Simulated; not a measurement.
# The stack of 1T-PtSe2 under 1T-ZrS2, shifted by a third of the diagonal between two gates, part 3 of 3

How do the bands of the stack of 1T-PtSe2 under 1T-ZrS2, shifted by a third of the diagonal follow a displacement field between two gates?

Plane-wave DFT, PBE-D3(BJ), built-in PAW (the session's first sound run).

So far, gap along the path (eV): step 3 (gated layer, displacement field 0) 0.441; step 4 (displacement field 0.543 V/nm) 0.472; step 5 (displacement field 1.09 V/nm) 0.503.

## 6. Gated layer, displacement field 2.17 V/nm

The input, input.yaml:

```yaml
crystal:
  lattice:
    - [3.6777649384, 0.0, 0.0]
    - [-1.8388824692, 3.1850378658, 0.0]
    - [0.0, 0.0, 46.9870302308]
  atoms:
    - { symbol: Se, position: [0.6666666667, 0.3333333333, 0.4096875224] }
    - { symbol: Pt, position: [0.0, 0.0, 0.438239574] }
    - { symbol: Se, position: [0.3333333333, 0.6666666667, 0.466648484] }
    - { symbol: S, position: [0.0, 0.0, 0.5288920549] }
    - { symbol: Zr, position: [0.3333333333, 0.6666666667, 0.5595834948] }
    - { symbol: S, position: [0.6666666667, 0.3333333333, 0.5903124776] }
  periodic: [true, true, false]
  symmetry: { detect: true }
kpoints:
  mp_grid: { grid: [24, 24, 1] }
  band_path:
    path: [[0, 0, 0], [0.5, 0, 0], [0.33333333, 0.33333333, 0], [0, 0, 0]]
    npoints: 16
hamiltonian:
  xc: pbe
  dispersion: d3bj
scf:
  occupations: { method: fermi_dirac, width: 0.02585 }
  convergence: { dr2_threshold: 1.0e-10 }
output:
  forces: true
  eigenvalues: true
  dos: { projected: true, e_range: [-3, 3], de: 0.01 }
  write_potential: true
  write_density: true
  volumetric_format: npy
  elf: true
external_charges:
  - { charge: 0, barrier: 10, axis: 3, height: 30.737, sigma: 0.25 }
  - { charge: -0.014057, axis: 3, height: 32.237, sigma: 0.5 }
  - { charge: 0, barrier: 10, axis: 3, height: 16.25, sigma: 0.25 }
  - { charge: 0.014057, axis: 3, height: 14.75, sigma: 0.5 }
```

Launch:

```bash
$ dft run input.yaml --threads 4 --pin off --max-ram 6144MiB --backend cpu --events-out ev --progress --plain --runs-dir out
```

Numbers of over 12 decimals in the logs are rounded to 6 here.

The log of the run:

```text
[...]
Crystal: 6 atoms, lattice volume = 550.398 Å³
Basis set: ecut = 420 eV, 10741 PW (Γ), exchange–correlation on 50×50×640 points (8 copies of the dense FFT grid, shifted against one another)
Bands: 45, of which v1, the nominal top of the filled ones, is band 37 counted from 1 (36 counted from 0)
Symmetry: 6 space group operations
[...]
k-points: 61 of 576 (time reversal used)
[...]
--- Band table (eV; the first three rows and the last of 61) ---
  k-point 0: bands = [... 33 lower, -6.2975, -5.9925, -5.7012, -5.7012, -4.5739, -4.5739, -3.5830, -2.7478, ... 4 higher]
  k-point 1: bands = [... 33 lower, -6.3533, -6.0046, -5.6985, -5.6798, -4.5437, -4.5062, -3.5573, -2.8924, ... 4 higher]
  k-point 2: bands = [... 33 lower, -6.4947, -6.0254, -5.6961, -5.6417, -4.4994, -4.3308, -3.4983, -3.2226, ... 4 higher]
  k-point 60: bands = [... 33 lower, -7.8148, -7.7441, -6.7209, -6.6536, -4.0463, -4.0107, -3.7892, -3.0942, ... 4 higher]
[key lines of the parts left out:]
SCF converged after 16 iterations
Free energy (F): -29456.870097 eV
Fermi energy:    -5.327363 eV
```

Run time: 1.8 min. Hardware: 4 threads of Arm Neoverse V2, shared host; peak memory 1.8 GiB; 6.9 min of CPU time.

The density of states has structure finer than the step of the table below, so its rows give means over 0.2 eV, whole bins alone (the curve runs from -3 to 2.26 eV). Peaks (eV: height): -2.88: 9.27, -2.67: 15.1, -2.58: 11.5, -1.73: 10.0, -1.42: 9.13, -0.70: 17.2, 1.26: 9.67.

Table of density of states by energy, zero at the Fermi level of the run, which the smearing sets inside the gap; means over each step:

energy (eV), density of states (states/eV a cell) and a bar:
```
     -2.8        6.5 ####################
     -2.6        9.8 ##############################
     -2.4        3.4 ##########
     -2.2        4.7 ##############
     -2.0        5.2 ################
     -1.8        6.2 ###################
     -1.6        5.5 #################
     -1.4        5.0 ###############
     -1.2        3.4 ##########
     -1.0        2.8 #########
     -0.8        3.5 ###########
     -0.6        3.3 ##########
     -0.4        2.7 ########
     -0.2        0.1 
      0.0        0.0 
      0.2        0.1 
      0.4        1.4 ####
      0.6        1.7 #####
      0.8        2.7 ########
      1.0        3.7 ###########
      1.2        5.2 ################
      1.4        3.7 ###########
      1.6        3.2 ##########
      1.8        5.3 ################
      2.0        6.0 ##################
```

The gap, the smaller of path and mesh, is 0.565 eV.

## 7. Gated layer, displacement field 4.34 V/nm

input.yaml, as its differences from that of step 6:

```diff
@@ -35,4 +35,4 @@
   - { charge: 0, barrier: 10, axis: 3, height: 30.737, sigma: 0.25 }
-  - { charge: -0.014057, axis: 3, height: 32.237, sigma: 0.5 }
+  - { charge: -0.028113, axis: 3, height: 32.237, sigma: 0.5 }
   - { charge: 0, barrier: 10, axis: 3, height: 16.25, sigma: 0.25 }
-  - { charge: 0.014057, axis: 3, height: 14.75, sigma: 0.5 }
+  - { charge: 0.028113, axis: 3, height: 14.75, sigma: 0.5 }
```

The log of the run:

```text
[...]
Crystal: 6 atoms, lattice volume = 550.398 Å³
Basis set: ecut = 420 eV, 10741 PW (Γ), exchange–correlation on 50×50×640 points (8 copies of the dense FFT grid, shifted against one another)
Bands: 45, of which v1, the nominal top of the filled ones, is band 37 counted from 1 (36 counted from 0)
Symmetry: 6 space group operations
[...]
k-points: 61 of 576 (time reversal used)
[...]
--- Band table (eV; the first three rows and the last of 61) ---
  k-point 0: bands = [... 33 lower, -6.2455, -6.0509, -5.8071, -5.8071, -4.5224, -4.5224, -3.5298, -2.8557, ... 4 higher]
  k-point 1: bands = [... 33 lower, -6.3010, -6.0730, -5.8046, -5.7754, -4.4922, -4.4547, -3.5050, -2.9994, ... 4 higher]
  k-point 2: bands = [... 33 lower, -6.4420, -6.1187, -5.8028, -5.7213, -4.4478, -4.2792, -3.4749, -3.3007, ... 4 higher]
  k-point 60: bands = [... 33 lower, -7.7755, -7.7707, -6.8348, -6.7482, -4.1260, -4.1121, -3.7710, -3.0445, ... 4 higher]
[key lines of the parts left out:]
SCF converged after 17 iterations
Free energy (F): -29456.834216 eV
Fermi energy:    -5.337808 eV
```

Wall time 1.8 min (4 threads); peak memory 1.8 GiB; 7.1 min of CPU time.

The gap, the smaller of path and mesh, is 0.691 eV.

## 8. The series together

This step: plane-wave DFT, PBE-D3(BJ), built-in PAW; response to a displacement field between two gates.

The potential behind each gate is read from every run and counted from the uncharged case.

Numbers from this step:

```yaml
electrostatic_distance_between_the_gates: 7.756 Å
geometric_distance_between_the_gates: 17.49 Å
```

Electron's potential behind the upper gate less behind the lower, less the value without field. Step of the electron's potential energy between the gates against displacement field D/eps0:

```
displacement field D/eps0 (V/nm)  step of the electron's potential energy between the gates (eV)
                            0.00                                                               0
                            0.54                                                           0.419
                            1.09                                                           0.839
                            2.17                                                            1.68
                            4.34                                                            3.37
```

The smaller of the gaps on the path and on the k-mesh, counted as 0 under 0.03 eV. The gap by displacement field D/eps0:

```
displacement field D/eps0 (V/nm)  gap (eV)
                            0.00     0.441
                            0.54     0.472
                            1.09     0.503
                            2.17     0.565
                            4.34     0.691
```

By hand: 4.34 V/nm over the 17.49 Å between the sheets would give 7.59 V in vacuum; the run has 3.37 V, as over 7.75 Å.

## 9. The same run with other settings

This step: plane-wave DFT, PBE-D3(BJ), built-in PAW, but for the change named below.

A run with a changed input: it repeats the earlier run at 0.543 V/nm with hamiltonian.pseudopotentials to kind: paw_fr, magnetization to noncollinear: true, spin_orbit: true, scf.mixing.algorithm to broyden, scf.mixing.beta to 0.5 and accuracy to medium.

input.yaml, the sections that differ from step 7:

```yaml
hamiltonian:
  xc: pbe
  dispersion: d3bj
  pseudopotentials: { kind: paw_fr }
scf:
  occupations: { method: fermi_dirac, width: 0.02585 }
  convergence: { dr2_threshold: 1.0e-10 }
  mixing: { algorithm: broyden, beta: 0.5 }
output:
  forces: true
  eigenvalues: true
  write_potential: true
  write_density: true
  volumetric_format: npy
external_charges:
  - { charge: 0, barrier: 10, axis: 3, height: 30.737, sigma: 0.25 }
  - { charge: -0.003514, axis: 3, height: 32.237, sigma: 0.5 }
  - { charge: 0, barrier: 10, axis: 3, height: 16.25, sigma: 0.25 }
  - { charge: 0.003514, axis: 3, height: 14.75, sigma: 0.5 }
magnetization:
  noncollinear: true
  spin_orbit: true
accuracy: medium
# crystal, kpoints: as in step 7
```

The log of the run:

```text
[...]
non-collinear run that drives no moment, with spin-orbit: no starting moment large enough to seed its density (crystal.atoms[].spin), no starting occupations that ask for one, no magnetisation constraint and no magnetic field, so the semilocal B_xc is pinned to zero
Crystal: 6 atoms, lattice volume = 550.398 Å³
Basis set: ecut = 420 eV, 10741 PW (Γ), exchange–correlation on 50×50×640 points (8 copies of the dense FFT grid, shifted against one another)
Bands: 90, of which v1, the nominal top of the filled ones, is band 74 counted from 1 (73 counted from 0)
Symmetry: 6 space group operations + 6 with time reversal
[...]
k-points: 61 of 576 (time reversal used)
Projection manifold: j_resolved (fully-relativistic pseudo-atomic orbitals)
[...]
SCF iter   1: F=—  HF=-29494.575922 eV  |F-HF|=—  |Δ(HF+E_count)|=         —  Δρ=3.48e-2  dr2=2.43e1  dr2_m=0.00e0 (ungated)  ethr=3.10e-3  |M|=0.00e0 ∫|m|=0.00e0 μB  |m|>n=0.0e0 m-floor=0.0e0 τ_xc=0.0e0  β_m=0.50  ⟨swp⟩=12.1  Hψ=38396  notcnv=0  defer=216
[...]
spin=Noncollinear: LDOS preconditioning applied to the charge; magnetization (m_x, m_y, m_z) channels mix plain (no charge-response kernel on spin).
SCF iter   2: F=—  HF=-29493.024121 eV  |F-HF|=—  |Δ(HF+E_count)|=    1.55e0  Δρ=1.59e-2  dr2=4.86e0  dr2_m=0.00e0 (ungated)  ethr=3.10e-3  |M|=0.00e0 ∫|m|=0.00e0 μB  |m|>n=0.0e0 m-floor=0.0e0 τ_xc=0.0e0  β_m=0.50  ⟨swp⟩=3.0  Hψ=9826  notcnv=0  defer=388  κ⁻¹=1.0e0(r=1)
[...]
SCF iter  19: F=-29492.688097 eV  HF=-29492.688097 eV  |F-HF|=9.57e-10  |Δ(HF+E_count)|=  6.80e-10  Δρ=1.00e-8  dr2=5.35e-13  dr2_m=0.00e0 (ungated)  ethr=1.00e-12  |M|=0.00e0 ∫|m|=0.00e0 μB  |m|>n=0.0e0 m-floor=0.0e0 τ_xc=0.0e0  ⟨swp⟩=6.2  Hψ=27018  notcnv=0
SCF 1 converged in 19 iterations: F = -29492.688097 eV  dr2 = 5.35e-13
[...]
SCF converged after 19 iterations
Stability not checked: this state was not tested for a lower state beside it, because the mixer in use, unlike msr1, does not test its closes by its own steps (another_mixer; see scf.mixing.algorithm and scf.lower_state_search)
an eigenvalue changed by more than its tolerance at an iteration that met the thresholds in force, so the SCF went on 2 times: the last check was not made
the last check of whether an eigenvalue changes by more than its tolerance under the output density was not made (no_room)
Magnetization: |M| = 0.0000 μB,  M = (+0.0000, +0.0000, +0.0000) μB
Absolute magnetization: 0.0000 μB (∫|m|)
  site 0: m = (+0.0000, +0.0000, +0.0000) μB, |m| = 0.0000 μB  (R = 1.04 Å)
  site 1: m = (+0.0000, +0.0000, +0.0000) μB, |m| = 0.0000 μB  (R = 1.03 Å)
  site 2: m = (+0.0000, +0.0000, +0.0000) μB, |m| = 0.0000 μB  (R = 1.03 Å)
  site 3: m = (+0.0000, +0.0000, +0.0000) μB, |m| = 0.0000 μB  (R = 1.06 Å)
  site 4: m = (+0.0000, +0.0000, +0.0000) μB, |m| = 0.0000 μB  (R = 1.06 Å)
  site 5: m = (+0.0000, +0.0000, +0.0000) μB, |m| = 0.0000 μB  (R = 1.06 Å)
Free energy (F): -29492.688097 eV
[...]
Internal energy: -29492.688056 eV  (E = F + TS)
E sigma→0 (E₀):  -29492.688077 eV
Entropy (-TS):   -0.000041 eV (-0.007 meV/atom)
Fermi energy:    -5.243637 eV
[...]
--- Forces (eV/Å), atoms and charges each counted from 1 ---
  atom   1  Se    -0.00000000     0.00000000     0.01526199
  atom   2  Pt     0.00000000    -0.00000000     0.00440708
  atom   3  Se     0.00000000    -0.00000000     0.01285089
  atom   4  S      0.00000000     0.00000000    -0.00518309
  atom   5  Zr     0.00000000     0.00000000     0.01632619
  atom   6  S      0.00000000    -0.00000000    -0.02641534
  external charge   1     0.00000000     0.00000000     0.01851009
  external charge   2     0.00000000     0.00000000    -0.00009558
  external charge   3     0.00000000     0.00000000    -0.03575658
  external charge   4     0.00000000     0.00000000     0.00009488
  max |Σ_I F_I| component, the external charges' with the atoms': 5.19e-7 eV/Å
--- Band table (eV; the first three rows and the last of 61) ---
  k-point 0: bands = [... 70 lower, -5.7105, -5.7105, -5.4330, -5.4330, -4.6066, -4.6066, -4.6017, -4.6017, ... 12 higher]
  k-point 1: bands = [... 70 lower, -5.7672, -5.6527, -5.4317, -5.4306, -4.5746, -4.5736, -4.5366, -4.5364, ... 12 higher]
  k-point 2: bands = [... 70 lower, -5.8048, -5.6100, -5.4332, -5.4273, -4.5311, -4.5287, -4.3615, -4.3612, ... 12 higher]
  k-point 60: bands = [... 70 lower, -6.7209, -6.6458, -6.5216, -6.4822, -4.0166, -3.9978, -3.9422, -3.9223, ... 12 higher]
```

Wall time 15 min (4 threads); peak memory 5.6 GiB.

Numbers from this step:

```
gap along the path                                                                  : 0.3295 eV
smallest direct gap along the path                                                  : 0.8264 eV
gap, the smaller of path and mesh                                                   : 0.3295 eV
potential beyond the upper barrier and gate, less the barrier, from the Fermi level : 5.566 eV
```

Electronic bands along the path, in eV, zero at the Fermi level of the run, which the smearing sets inside the gap:

```
  point  band 71  band 72  band 73  band 74  band 75  band 76  band 77  band 78
      Γ    -0.47    -0.47    -0.19    -0.19     0.64     0.64     0.64     0.64
halfway    -0.85    -0.77    -0.50    -0.50     0.49     0.49     1.10     1.10
      M    -1.98    -1.98    -1.79    -1.79     0.15     0.15     2.06     2.06
halfway    -1.66    -1.63    -1.33    -1.31     0.80     0.81     1.46     1.47
      K    -1.48    -1.40    -1.28    -1.24     1.23     1.25     1.30     1.32
halfway    -1.07    -1.05    -0.46    -0.42     1.03     1.05     1.19     1.21
      Γ    -0.47    -0.47    -0.19    -0.19     0.64     0.64     0.64     0.64
```

```
                                                                                quantity  this run  earlier run  difference
                                                                 gap along the path (eV)    0.3295       0.4716       -0.14
                                                 smallest direct gap along the path (eV)    0.8264        1.014       -0.19
potential beyond the upper barrier and gate, less the barrier, from the Fermi level (eV)     5.566        5.634      -0.068
```

What moves beyond 0.01 in its unit (for the dipole 0.5 % and 5e-5 e·Å): smallest direct gap along the path (-0.188 eV), gap along the path (-0.142 eV) and potential beyond the upper barrier and gate, less the barrier, from the Fermi level (-0.0679 eV).

## 10. Summary of results

| Quantity | Value |
| --- | --- |
| gap with uncharged gates | 0.441 eV |
| electrostatic distance between the gates | 7.76 Å |
| geometric distance between the gates | 17.5 Å |
| gap at 4.34 V/nm | 0.691 eV |

In words: The gap goes from 0.44 to 0.69 eV at 4.3 V/nm. The layers screen the field: the voltage is that of a vacuum gap 9.7 Å narrower than the real distance. The gates are charged sheets behind model barriers, not atoms. Gaps are the smaller of those on the path and on the mesh; band edges between these points would make them smaller still. Spin-orbit coupling enters in a check alone.

[Logs are printed without paths, hosts, clocks, repeated set-up lines and the standing remarks that a program may print on its own settings, such as how far it seeks lower states.]

[Hosts, paths, dates, database ids (printed as entryN), source tags and the programs' standing remarks are cut or masked in the printed files.]

[Maps of the electrostatic potential energy from the program leave out the sawtooth potential of an applied field or a dipole correction, so their vacuum need not be flat; planar profiles and work functions include it.]
